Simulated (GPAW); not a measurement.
# Optical response of CaCu2S2

Wanted: where CaCu2S2 starts to absorb, how strongly, and its refractive index.

Method: DFT, LDA, plane-wave PAW (GPAW data sets), scalar-relativistic, RPA, optical limit, in GPAW 26.7.0.

## Step 1: Set-up

The structure is trigonal, space group P-3m1 (No. 164). The conventional cell has a = 3.940 Å, b = 3.940 Å, c = 6.523 Å, α = 90.00°, β = 90.00°, γ = 120.00°. Cu has 4 S at 2.41 Å nearest. Ca has 6 S at 2.81 Å nearest. Nearest to S lie 4 Cu at 2.41 Å and 3 Ca at 2.81 Å. Farther neighbours and most contacts between anions are not listed.

## Step 2: Ground state

The self-consistent density comes first; it also tells whether there is a gap, which decides the occupations and the need for a Drude term.

This step: DFT, LDA, plane-wave PAW (GPAW data sets), scalar-relativistic, ground state (GPAW 26.7.0).

gs.py

```python
from ase import Atoms
from ase.dft.bandgap import bandgap
from gpaw import GPAW, PW, FermiDirac

atoms = Atoms(['Cu', 'Cu', 'Ca', 'S', 'S'],
              cell=[[3.939999960606, 0.000000000000, 0.000000000000],
                    [-1.969999980303, 3.412140056795, 0.000000000000],
                    [0.000000000000, 0.000000000000, 6.523000000000]],
              scaled_positions=[[0.666666666667, 0.333333333333, 0.623510000000],
                                [0.333333333333, 0.666666666667, 0.376490000000],
                                [0.000000000000, 0.000000000000, 0.000000000000],
                                [0.666666666667, 0.333333333333, 0.253700000000],
                                [0.333333333333, 0.666666666667, 0.746300000000]],
              pbc=[True, True, True])
atoms.calc = GPAW(mode=PW(500), xc='LDA', kpts={'size': (9, 9, 4), 'gamma': True},
                  occupations=FermiDirac(0.05), maxiter=150, txt='gs.txt')
print('energy (eV)', atoms.get_potential_energy())
print('Fermi level (eV)', atoms.calc.get_fermi_level())
print('valence electrons', atoms.calc.get_number_of_electrons())
print('gap (eV)', bandgap(atoms.calc, output=None)[0])
print('direct gap (eV)', bandgap(atoms.calc, direct=True, output=None)[0])
atoms.calc.write('gs.gpw')
```

Run with:

```
> OMP_NUM_THREADS=1 python gs.py
```

Numbers of over 12 decimals in the logs are rounded to 6 here.

Output:

```text
__  _  _
 | _ |_)|_||  |
 |__||  | ||/\| - 26.7.0

Versions:
  Python: 3.12.14
  ASE:    3.29.0
  Numpy:  2.5.5
  Scipy:  1.18.1
  Libxc:  7.0.0

Input parameters:
  mode=PW(ecut=500.0),
  kpts=MonkhorstPack(size=(9, 9, 4), gamma=True),
  maxiter=150,
  occupations=Occupations(name='fermi-dirac', width=0.05, fixmagmom=False),
  xc=XC(name='LDA')

Diagonalizing LCAO Hamiltonian
Converting LCAO to pw mode

         S
             Cu

         Cu
             S

       Ca

Atoms  # Å, Bohr magnetons
|   | symbol |         x |        y |        z |    initial magnetic moments |
| 0 |     Cu |  1.970000 | 1.137380 | 4.067156 | ( 0.0000,  0.0000,  0.0000) |
| 1 |     Cu | -0.000000 | 2.274760 | 2.455844 | ( 0.0000,  0.0000,  0.0000) |
| 2 |     Ca |  0.000000 | 0.000000 | 0.000000 | ( 0.0000,  0.0000,  0.0000) |
| 3 |      S |  1.970000 | 1.137380 | 1.654885 | ( 0.0000,  0.0000,  0.0000) |
| 4 |      S | -0.000000 | 2.274760 | 4.868115 | ( 0.0000,  0.0000,  0.0000) |

Unit cell  # Å
| periodic |         x |        y |        z |  lengths |     angles |
|      yes |  3.940000 | 0.000000 | 0.000000 | 3.940000 |  90.000000 |
|      yes | -1.970000 | 3.412140 | 0.000000 | 3.940000 |  90.000000 |
|      yes |  0.000000 | 0.000000 | 6.523000 | 6.523000 | 120.000000 |

Number of symmetries: 12
Symmetry operations  # r_c * U_cc + t_c -> r_c
|    | kind |            matrix            |
|  0 |  σ   |  1, 1, 0,  0,-1, 0,  0, 0, 1 |
|  1 |  S6  |  1, 1, 0, -1, 0, 0,  0, 0,-1 |
|  2 |  E   |  1, 0, 0,  0, 1, 0,  0, 0, 1 |
|  3 |  C2  |  1, 0, 0, -1,-1, 0,  0, 0,-1 |
|  4 |  C2  |  0, 1, 0,  1, 0, 0,  0, 0,-1 |
|  5 |  C3  |  0, 1, 0, -1,-1, 0,  0, 0, 1 |
|  6 |  S6  |  0,-1, 0,  1, 1, 0,  0, 0,-1 |
|  7 |  σ   |  0,-1, 0, -1, 0, 0,  0, 0, 1 |
|  8 |  σ   | -1, 0, 0,  1, 1, 0,  0, 0, 1 |
|  9 |  i   | -1, 0, 0,  0,-1, 0,  0, 0,-1 |
| 10 |  C3  | -1,-1, 0,  1, 0, 0,  0, 0, 1 |
| 11 |  C2  | -1,-1, 0,  0, 1, 0,  0, 0,-1 |

BZ-sampling:
  Number of BZ points: 324
  Number of IBZ points: 43

  Monkhorst-Pack size: [9, 9, 4]
  Monkhorst-Pack shift: [0.0, 0.0, 0.125]

K-points  # in reciprocal-cell coordinates
|     |                                coordinates |     weight |
|   0 | (  0.00000000,   0.00000000,   0.00000000) | 0.00308642 |
|   1 | (  0.00000000,   0.00000000,   0.25000000) | 0.00617284 |
|   2 | (  0.00000000,   0.00000000,   0.50000000) | 0.00308642 |
|   3 | (  0.11111111,   0.00000000,  -0.25000000) | 0.01851852 |
|   4 | (  0.11111111,   0.00000000,   0.00000000) | 0.01851852 |
|   5 | (  0.11111111,   0.00000000,   0.25000000) | 0.01851852 |
|   6 | (  0.11111111,   0.00000000,   0.50000000) | 0.01851852 |
|   7 | (  0.22222222,  -0.11111111,   0.00000000) | 0.01851852 |
|   8 | (  0.22222222,  -0.11111111,   0.25000000) | 0.03703704 |
|   9 | (  0.22222222,  -0.11111111,   0.50000000) | 0.01851852 |
| ... |                                            |            |
|  42 | (  0.44444444,   0.44444444,   0.50000000) | 0.01851852 |

Plane wave coefficients: 2250
Cutoff: 500.0 eV

Spin-components: 1 (collinear spins)
Bands:           31
Projectors:      27
Spin-degeneracy: 2
Datatype:        complex128

Parallelization:
  kpt:    1
  domain: 1
  band:   1

Density:
  Valence electrons: 44.0
  Components: 1
  Grid points: [21 21 35]
  Charge: 0.0  # |e|

Potential:
  Grid points: [21 21 35]

species:
  Cu:
    name:    Copper
    id:
    Z:       29.0
    valence: 11
    core:    18
    charge:  0.0  # [|e|]
    compensation charges:
      type: gauss
      rc: 0.33  # [Å]
      lmax: 2
    cutoffs:
      filter: 2.06  # [Å]
      core: 2.43  # [Å]
    projectors
    | kind |    occ | energy [eV] | rcut [Å] |
    |   4s |  1.000 |      -4.857 |    1.164 |
    |   4p |  0.000 |      -0.783 |    1.164 |
    |   3d | 10.000 |      -5.324 |    1.058 |
    |    s |        |      22.354 |    1.164 |
    |    p |        |      26.429 |    1.164 |
    |    d |        |      21.887 |    1.058 |

    Using partial waves for Cu as LCAO basis

  Ca:
    name:    Calcium
    id:
    Z:       20.0
    valence: 10
    core:    10
    charge:  0.0  # [|e|]
    compensation charges:
      type: gauss
      rc: 0.37  # [Å]
      lmax: 2
    cutoffs:
      filter: 2.10  # [Å]
      core: 1.17  # [Å]
    projectors
    | kind |    occ | energy [eV] | rcut [Å] |
    |   3s |  2.000 |     -46.826 |    1.175 |
    |   4s |  2.000 |      -3.864 |    1.175 |
    |   3p |  6.000 |     -27.986 |    1.154 |
    |    p |        |      -0.774 |    1.154 |
    |    d |        |       0.000 |    0.937 |

    Using partial waves for Ca as LCAO basis

  S:
    name:    Sulfur
    id:
    Z:       16.0
    valence: 6
    core:    10
    charge:  0.0  # [|e|]
    compensation charges:
      type: gauss
      rc: 0.24  # [Å]
      lmax: 2
    cutoffs:
      filter: 1.77  # [Å]
      core: 1.66  # [Å]
    projectors
    | kind |    occ | energy [eV] | rcut [Å] |
    |   3s |  2.000 |     -17.278 |    0.974 |
    |   3p |  4.000 |      -7.106 |    0.979 |
    |    s |        |       9.933 |    0.974 |
    |    p |        |      20.105 |    0.979 |
    |    d |        |       0.000 |    0.900 |

    Using partial waves for S as LCAO basis

Reference energy: -130017.774836  # eV

eigensolver:
  PPCG
  Converge bands: occupied
  niter=2

density mixing:
  MSR1-Mixer
  Pratt-step length: 0.05
  Maximum mixing coefficient: 0.75
  Old densities: 10
  SVD Regularization: 0.005
  Good broyden scale: 1.0
  Trust region scale: 1.0
  Backstep threshold: 4.0
  History deletion threshold: 6.0
  Fourier metric: weight=20.0, sigma=0.015

occupation numbers:
  Fermi-Dirac:
    width: 0.0500  # eV

poisson solver:
  ecut: 4000.0  # eV

xc functional:
  name: None

convergence criteria:
- Maximum [total energy] change in last 3 cyles: 0.0005 eV / valence electron
- Maximum integral of absolute [dens]ity change: 0.0001 electrons / valence electron
- Maximum integral of absolute [eigenst]ate change: 4e-08 eV^2 / valence electron
maximum number of iterations: 150

SCF iterations
|iter     |      energy | eigst |  dens |
|iter:   1||  -27.832002 | +0.78 |       |
|iter:   2||  -26.988504 | -0.65 | -1.09 |
|iter:   3||  -26.013976 | -0.85 | -1.22 |
|iter:   4||  -25.958913 | -2.26 | -1.56 |
|iter:   5||  -25.929275 | -3.12 | -1.69 |
|iter:   6||  -25.924117 | -3.17 | -2.05 |
|iter:   7||  -25.924113c| -4.56 | -3.00 |
|iter:   8||  -25.924118c| -5.94 | -3.51 |
|iter:   9||  -25.924119c| -7.01 | -4.10c|
|iter:  10||  -25.924119c| -8.22c| -4.82c|

Converged in 10 steps
SCF loop duration: 54.393 s (5.439 s/step)
Energy contributions relative to reference atoms: (reference = -130017.774836)

Energy contributions:
  Kinetic:          -3.049665
  Coulomb:           1.923725
  Zero:             -0.547141
  External:          0.000000
  Xc:              -24.251036
  Entropy:          -0.000001
  Spinorbit:         0.000000
  ----------------------------
  Free energy:     -25.924119
  Extrapolated:    -25.924119

dipole moment: (-6.521617, -11.295772, -21.594166)  # |e|*Ang

Fermi level: 6.729
Eigenvalues  # (at kpt = [0.000, 0.000, 0.000])
| band index |      eig [eV] | occ [0-2] |
|          0 |       -33.874 |     2.000 |
|        ... |               |           |
|         14 |         4.230 |     2.000 |
|         15 |         4.421 |     2.000 |
|         16 |         4.421 |     2.000 |
|         17 |         5.531 |     2.000 |
|         18 |         5.531 |     2.000 |
|         19 |         6.065 |     2.000 |
|         20 |         6.212 |     2.000 |
|         21 |         6.212 |     2.000 |
|         22 |         7.182 |     0.000 |
|         23 |         8.366 |     0.000 |
|         24 |         8.908 |     0.000 |
|         25 |         9.411 |     0.000 |
|         26 |         9.411 |     0.000 |
|         27 |        10.200 |     0.000 |
|         28 |        10.200 |     0.000 |
|         29 |        12.272 |     0.000 |
|         30 |        12.272 |     0.000 |

Gap: 0.970 eV
Transition (v -> c):
  (s=0, k=0, n=21, [0.00, 0.00, 0.00]) -> (s=0, k=0, n=22, [0.00, 0.00, 0.00])
No difference between direct/indirect transitions

--- standard output ---
energy (eV) -25.924119
Fermi level (eV) 6.728995
valence electrons 44.0
gap (eV) 0.970265
direct gap (eV) 0.970265
```

It took 57 s on 1 thread of Arm Neoverse V2, shared host; peak memory 0.22 GiB.

Read-outs, printed or worked out from the files:

| Quantity | Value |
| --- | --- |
| energy | -25.92 eV |
| Fermi energy | 6.729 eV |
| gap on the k-mesh | 0.9703 eV |
| direct gap on the mesh | 0.9703 eV |
| electrons | 44 |

There is a gap, 0.97 eV on this mesh (points off the mesh can give less), so no carriers' term is needed.

## Step 3: Bands for the response

At the fixed density, many empty bands are solved on the mesh of the response, since the spectrum sums over them.

This step: DFT, LDA, plane-wave PAW (GPAW data sets), scalar-relativistic, bands at fixed density (GPAW 26.7.0).

nscf.py

```python
from ase.dft.bandgap import bandgap
from gpaw import GPAW, FermiDirac

calc = GPAW('gs.gpw').fixed_density(kpts={'size': (12, 12, 6), 'gamma': True}, nbands=58, convergence={'bands': 52},
                                    occupations=FermiDirac(0.001), txt='nscf.txt')
print('gap (eV)', bandgap(calc, output=None)[0])
print('direct gap (eV)', bandgap(calc, direct=True, output=None)[0])
print('top band over the Fermi level (eV)', min(calc.get_eigenvalues(kpt=k)[51] for k in range(len(calc.get_ibz_k_points()))) - calc.get_fermi_level())
calc.write('full.gpw', mode='all')
```

Run with:

```
> OMP_NUM_THREADS=1 python nscf.py
```

Output:

```text
Diagonalizing LCAO Hamiltonian
Converting LCAO to pw mode
convergence criteria:
- Maximum integral of absolute [eigenst]ate change: 4e-08 eV^2 / valence electron
maximum number of iterations: 150

SCF iterations
|iter     |      energy | eigst |  dens |
|iter:   1||             | +3.20 |       |
|iter:   2||             | +2.12 |       |
|iter:   3||             | +1.19 |       |
|iter:   4||             | +0.04 |       |
|iter:   5||             | -0.73 |       |
|iter:   6||             | -1.70 |       |
|iter:   7||             | -2.44 |       |
|iter:   8||             | -3.39 |       |
|iter:   9||             | -4.13 |       |
|iter:  10||             | -5.05 |       |
|iter:  11||             | -5.79 |       |
|iter:  12||             | -6.68 |       |
|iter:  13||             | -7.27 |       |
|iter:  14||             | -7.74c|       |
SCF steps: 14
  __  _  _
 | _ |_)|_||  |
 |__||  | ||/\| - 26.7.0

Versions:
  Python: 3.12.14
  ASE:    3.29.0
  Numpy:  2.5.5
  Scipy:  1.18.1
  Libxc:  7.0.0

Input parameters:
  mode=PW(ecut=500.0),
  convergence={'bands': 52},
  gpts=array([21, 21, 35]),
  kpts=MonkhorstPack(size=(12, 12, 6), gamma=True),
  maxiter=150,
  nbands=58,
  occupations=Occupations(name='fermi-dirac', width=0.001, fixmagmom=False),
  parallel={},
  xc=XC(name='LDA')

--- standard output ---
gap (eV) 0.970265
direct gap (eV) 0.970265
top band over the Fermi level (eV) 18.923675
```

Run time: 4.8 min. Hardware: 1 thread; peak memory 0.44 GiB.

[end of part 1 of 2]

[Machine, clock and banner lines and Python warnings are left out of the logs.]

[Logs are printed without paths, hosts, clocks, repeated set-up lines and the standing remarks that a program may print on its own settings, such as how far it seeks lower states.]

[Hosts, paths, dates, database ids (printed as entryN), source tags and the programs' standing remarks are cut or masked in the printed files.]
